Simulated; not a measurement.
# B on Au(111): change of the work function, part 4 of 4

How does B on the fcc site change the work function of Au(111) as the layer fills?

Plane-wave DFT, PBE, built-in PAW.

So far, work function, upper face (eV): step 2 (the clean slab) 5.16; step 3 (37 atoms, coverage 0.111 ML, cell 3x3) 5.19; step 4 (17 atoms, coverage 0.25 ML, cell 2x2) 5.14.

## Step 5: Adsorbate added, k-mesh 6×6×1, coverage 0.5 ML

System of this step: BAu8 (B/Au(111)). The cell holds 18 atoms: 16 Au and 2 B. Its edges and angles: a = 5.770 Å, b = 5.770 Å, c = 26.828 Å, α = 90.0°, β = 90.0°, γ = 60.0°. Vacuum lies along c.

Another coverage, to see how the dipoles act on each other as their distance changes.

input.yaml reads:

```yaml
crystal:
  lattice:
    - [5.7699913344, 0.0, 0.0]
    - [2.8849956672, 4.9969590752, 0.0]
    - [0.0, 0.0, 26.8284344224]
  atoms:
    - { symbol: Au, position: [0.0, 0.0, 0.3354649719] }
    - { symbol: Au, position: [0.1666666667, 0.1666666667, 0.4232669309] }
    - { symbol: Au, position: [0.3333333333, 0.3333333333, 0.5141035983] }
    - { symbol: Au, position: [0.0, 0.0, 0.6072694796] }
    - { symbol: Au, position: [0.0, 0.5, 0.3354649719] }
    - { symbol: Au, position: [0.1666666667, 0.6666666667, 0.4232669309] }
    - { symbol: Au, position: [0.3333333333, 0.8333333333, 0.5141035983] }
    - { symbol: Au, position: [0.0, 0.5, 0.6072694796] }
    - { symbol: Au, position: [0.5, 0.0, 0.3354649719] }
    - { symbol: Au, position: [0.6666666667, 0.1666666667, 0.4232669309] }
    - { symbol: Au, position: [0.8333333333, 0.3333333333, 0.5141035983] }
    - { symbol: Au, position: [0.5, 0.0, 0.6072694796] }
    - { symbol: Au, position: [0.5, 0.5, 0.3354649719] }
    - { symbol: Au, position: [0.6666666667, 0.6666666667, 0.4232669309] }
    - { symbol: Au, position: [0.8333333333, 0.8333333333, 0.5141035983] }
    - { symbol: Au, position: [0.5, 0.5, 0.6072694796] }
    - { symbol: B, position: [0.1666666667, 0.1666666667, 0.6645350281] }
    - { symbol: B, position: [0.6666666667, 0.1666666667, 0.6645350281] }
kpoints:
  mp_grid: { grid: [6, 6, 1] }
hamiltonian:
  xc: pbe
scf:
  occupations: { method: fermi_dirac, width: 0.1 }
  convergence: { dr2_threshold: 1.0e-08 }
efield:
  axis: 3
  dipole_correction: true
  ramp_position: 0.97
  ramp_width: 0.06
relax:
  f_tol: 0.02
  max_steps: 60
  constraints: [{ sites: [0, 1, 4, 5, 8, 9, 12, 13] }]
output:
  dos: { projected: true, e_range: [-8, 4] }
  write_potential: true
  write_density: true
  volumetric_format: npy
  elf: true
```

Launch:

```
$ dft run input.yaml --threads 4 --pin off --max-ram 16384MiB --backend cpu --events-out ev --progress --plain --runs-dir out
```

Numbers of over 12 decimals in the logs are rounded to 6 here.

Output:

```text
[...]
Crystal: 18 atoms, lattice volume = 773.528 Å³
Basis set: ecut = 420 eV, 15149 PW (Γ), exchange–correlation on 80×80×360 points (8 copies of the dense FFT grid, shifted against one another)
Bands: 186, of which v1, the nominal top of the filled ones, is band 155 counted from 1 (154 counted from 0)
Symmetry: 4 space group operations
[...]
- { symbol: Au, position: [0.5, 0.5, 0.3354649719] }
    - { symbol: Au, position: [0.666667, 0.6666666667, 0.4232669309] }
    - { symbol: Au, position: [0.832243, 0.835513, 0.518653] }
    - { symbol: Au, position: [0.505851, 0.488299, 0.602899] }
    - { symbol: B, position: [0.160555, 0.178890, 0.650878] }
    - { symbol: B, position: [0.660555, 0.178890, 0.650878] }
[key lines of the parts left out:]
SCF converged after 7 iterations
Free energy (F): -210695.283289 eV
Fermi energy:    4.423197 eV
Dipole field:    D = 0.024148 V/Å  (p = 0.103227 e·Å, saw-weighted, corrected)
Work function:   Φ+ = 4.5557 eV   Φ− = 5.2036 eV
```

Run time: 11 min. Hardware: 4 threads of Arm Neoverse V2, shared host; peak memory 3.9 GiB; 41 min of CPU time.

The steps of the relaxation:

| step | energy less that of the first step (eV) | largest force component (eV/Å) |
| --- | --- | --- |
| 1 | 0.0000 | 1.4257 |
| 2 | -0.3688 | 1.0694 |
| 3 | -0.4694 | 1.5671 |
| 4 | -0.7216 | 0.3259 |
| 5 | -0.9068 | 0.7146 |
| 6 | -1.2433 | 0.8594 |
| 7 | -1.6007 | 0.7846 |
| 8 | -1.9159 | 0.5191 |
| 9 | -2.0706 | 0.2357 |
| 10 | -2.1181 | 0.0215 |
| 11 | -2.1183 | 0.0205 |
| 12 | -2.1187 | 0.0013 |

Forces are held to the 4 operations that the run works with; a distortion that breaks them can't arise in this run.

The atoms that moved most (Å):

| atom | dx | dy | dz | length |
| --- | --- | --- | --- | --- |
| Au4 | 0.000 | -0.560 | 1.308 | 1.422 |
| Au12 | 0.000 | -0.560 | 1.308 | 1.422 |
| B18 | 0.000 | 0.061 | -0.366 | 0.371 |
| B17 | 0.000 | 0.061 | -0.366 | 0.371 |
| Au8 | 0.000 | -0.058 | -0.117 | 0.131 |
| Au16 | 0.000 | -0.058 | -0.117 | 0.131 |
| Au7 | 0.000 | 0.011 | 0.122 | 0.123 |
| Au15 | 0.000 | 0.011 | 0.122 | 0.123 |

Final coordinates:

```xyz
18
Lattice="5.7700 0.0000 0.0000 2.8850 4.9970 0.0000 0.0000 0.0000 26.8284" Properties=species:S:1:pos:R:3
Au    0.0000    0.0000    9.0000
Au    1.4425    0.8328   11.3556
Au    2.8850    1.6463   13.7947
Au    0.0000   -0.5598   17.5997
Au    1.4425    2.4985    9.0000
Au    2.8850    3.3313   11.3556
Au    4.3275    4.1750   13.9147
Au    1.4425    2.4400   16.1748
Au    2.8850    0.0000    9.0000
Au    4.3275    0.8328   11.3556
Au    5.7700    1.6463   13.7947
Au    2.8850   -0.5598   17.5997
Au    4.3275    2.4985    9.0000
Au    5.7700    3.3313   11.3556
Au    7.2125    4.1750   13.9147
Au    4.3275    2.4400   16.1748
B     1.4425    0.8939   17.4621
B     4.3275    0.8939   17.4621
```

The density of states has structure finer than the step of the table below, so its rows give means over 0.25 eV, whole bins alone (the curve runs from -8 to 1.98 eV). Peaks (eV: height): -4.630: 49.8, -4.330: 54.3, -4.180: 49.4, -4.060: 54.1, -3.970: 54.9, -3.070: 55.9, -2.230: 66.2.

The density of states by energy, zero at the Fermi level; means over each step:

energy (eV), density of states (states/eV a cell) and a bar:
```
    -7.75        3.4 
    -7.50        3.5 
    -7.25        4.0 #
    -7.00        7.5 ###
    -6.75       15.0 #########
    -6.50       22.8 ###############
    -6.25       21.4 ##############
    -6.00       35.7 #########################
    -5.75       34.4 ########################
    -5.50       28.1 ###################
    -5.25       26.1 #################
    -5.00       23.6 ################
    -4.75       38.0 ##########################
    -4.50       40.5 ############################
    -4.25       42.4 ##############################
    -4.00       42.7 ##############################
    -3.75       39.5 ############################
    -3.50       31.1 #####################
    -3.25       34.5 ########################
    -3.00       38.3 ###########################
    -2.75       25.3 #################
    -2.50       30.4 #####################
    -2.25       36.0 #########################
    -2.00       32.4 ######################
    -1.75       14.8 #########
    -1.50        7.0 ###
    -1.25        8.7 ####
    -1.00        3.9 #
    -0.75        4.7 #
    -0.50        6.2 ##
    -0.25        5.7 ##
     0.00        7.4 ###
     0.25        6.0 ##
     0.50        2.9 
     0.75        6.3 ###
     1.00        9.1 #####
     1.25        6.5 ###
     1.50        5.0 ##
     1.75        7.1 ###
```

The relaxation took 12 steps and lowered the energy by 2.1 eV; the largest force on the free atoms ends at 0.0013 eV/Å.

The covered face has 4.56 eV, -0.61 eV against the clean one; the bare back face has moved by +0.11 eV, a measure of how thin the slab is. The added atoms end 0.1 Å under the highest substrate atom on average, so this is no overlayer any more.

## Step 6: The covered slab, k-mesh 12×12×1, coverage 1 ML

System of this step: BAu4 (B/Au(111)). The cell holds 5 atoms: 4 Au and 1 B. Cell: a = 2.885 Å, b = 2.885 Å, c = 26.828 Å, α = 90.0°, β = 90.0°, γ = 60.0°. Vacuum lies along c.

Another coverage, to see how the dipoles act on each other as their distance changes.

input.yaml, the sections that differ from step 5:

```yaml
crystal:
  lattice:
    - [2.8849956672, 0.0, 0.0]
    - [1.4424978336, 2.4984795376, 0.0]
    - [0.0, 0.0, 26.8284344224]
  atoms:
    - { symbol: Au, position: [0.0, 0.0, 0.3354649719] }
    - { symbol: Au, position: [0.3333333333, 0.3333333333, 0.4232669309] }
    - { symbol: Au, position: [0.6666666667, 0.6666666667, 0.5141035983] }
    - { symbol: Au, position: [0.0, 0.0, 0.6072694796] }
    - { symbol: B, position: [0.3333333333, 0.3333333333, 0.6645350281] }
kpoints:
  mp_grid: { grid: [12, 12, 1] }
relax:
  f_tol: 0.02
  max_steps: 60
  constraints: [{ sites: [0, 1] }]
output:
  write_potential: true
  write_density: true
  volumetric_format: npy
# hamiltonian, scf, efield: as in step 5
```

Output:

```text
[...]
Crystal: 5 atoms, lattice volume = 193.382 Å³
Basis set: ecut = 420 eV, 3773 PW (Γ), exchange–correlation on 40×40×360 points (8 copies of the dense FFT grid, shifted against one another)
Bands: 48, of which v1, the nominal top of the filled ones, is band 40 counted from 1 (39 counted from 0)
Symmetry: 6 space group operations
[...]
--- Relaxed structure (4 steps of the walk, 4 accepted, 0 SCFs on fresh bases) ---
  F+E_penalty+E_count = -52749.66901303 eV   max|allowed force component| = 2.580e-3 eV/Å
  atoms:
[...]
- { symbol: Au, position: [0.333333, 0.333333, 0.4232669309] }
    - { symbol: Au, position: [0.666667, 0.666667, 0.515029] }
[...]
- { symbol: B, position: [0.333333, 0.333333, 0.661614] }
[key lines of the parts left out:]
SCF converged after 8 iterations
Free energy (F): -52749.669013 eV
Fermi energy:    4.497596 eV
Dipole field:    D = -0.018146 V/Å  (p = -0.019392 e·Å, saw-weighted, corrected)
Work function:   Φ+ = 5.6212 eV   Φ− = 5.1344 eV
```

The job ended after 14 s (4 threads; peak memory 0.69 GiB; 54 s of CPU time).

Relaxation path:

| step | energy less that of the first step (eV) | largest force component (eV/Å) |
| --- | --- | --- |
| 1 | 0.0000 | 0.6079 |
| 2 | -0.0240 | 0.3703 |
| 3 | -0.0430 | 0.0577 |
| 4 | -0.0436 | 0.0026 |

The run keeps the 6 symmetry operations that it works with, so distortions that break them were not tested.

The atoms that moved most (Å):

| atom | dx | dy | dz | length |
| --- | --- | --- | --- | --- |
| B5 | 0.000 | 0.000 | -0.078 | 0.078 |
| Au4 | 0.000 | 0.000 | 0.066 | 0.066 |
| Au3 | 0.000 | 0.000 | 0.025 | 0.025 |

Final coordinates:

```
Au B
1.0
     2.88500    0.00000    0.00000
     1.44250    2.49848    0.00000
     0.00000    0.00000   26.82843
Au B
4 1
Cartesian
  0.0000 0.0000 9.0000
  1.4425 0.8328 11.3556
  2.8850 1.6657 13.8174
  0.0000 0.0000 16.3578
  1.4425 0.8328 17.7501
```

The relaxation took 4 steps and lowered the energy by 0.044 eV; the largest force on the free atoms ends at 0.0026 eV/Å.

The covered face has 5.62 eV, +0.46 eV against the clean one; the bare back face has moved by +0.04 eV, a measure of how thin the slab is.

## Step 7: Work function against coverage

This step: plane-wave DFT, PBE, built-in PAW; work function against coverage.

The runs are now put side by side.

This step gave:

- work function of the clean face: 5.161 eV
- largest change of the work function: -0.6054 eV

Table of work function of the covered face by coverage:

| coverage (adsorbates/nm²) | work function of the covered face (eV) |
| --- | --- |
| 0.00 | 5.16 |
| 1.54 | 5.19 |
| 3.47 | 5.14 |
| 6.94 | 4.56 |
| 13.87 | 5.62 |

The dipole per adsorbate comes from the change of the cell's dipole. Coverage, by row:

| coverage (1/nm²) | coverage (ML) | work function (eV) | change (eV) | dipole per adsorbate, positive end outwards (debye) | mean height of the added atoms over the highest substrate atom (Å) |
| --- | --- | --- | --- | --- | --- |
| 1.541 | 0.1111 | 5.185 | 0.02402 | 0.09 | 0.8904 |
| 3.468 | 0.25 | 5.139 | -0.02202 | 0.083 | 1.045 |
| 6.937 | 0.5 | 4.556 | -0.6054 | 0.275 | -0.1376 |
| 13.87 | 1 | 5.621 | 0.4601 | -0.079 | 1.392 |

## Step 8: What came out

- work function of the clean face: 5.16 eV
- work function at 0.11 ML: 5.19 eV
- work function at 0.25 ML: 5.14 eV
- work function at 0.5 ML: 4.56 eV
- work function at 1 ML: 5.62 eV
- dipole per adsorbate at 0.11 ML, positive end outwards: 0.09 D

What this shows: At the lowest coverage B changes the work function of Au(111) by under 0.15 eV, within the error of so thin a slab; the largest change, -0.61 eV, comes at higher coverage. The work function passes a minimum near 0.5 ML among the coverages run and rises again. At some coverage the adsorbate ends level with or under the highest substrate atom. The slab has 4 layers, at the tabulated experimental lattice constant, one starting site was run, and quantum-size effects of a slab this thin can reach one or two tenths of an eV.

[Logs are printed without paths, hosts, clocks, repeated set-up lines and the standing remarks that a program may print on its own settings, such as how far it seeks lower states.]

[Hosts, paths, dates, database ids (printed as entryN), source tags and the programs' standing remarks are cut or masked in the printed files.]

[Maps of the electrostatic potential energy from the program leave out the sawtooth potential of an applied field or a dipole correction, so their vacuum need not be flat; planar profiles and work functions include it.]

[The density of states shown here was stored with 400 of the rows of the run's finer table, so its peaks can read low, often by over a quarter, or be missed, and its means over a window can be off by a tenth or more.]
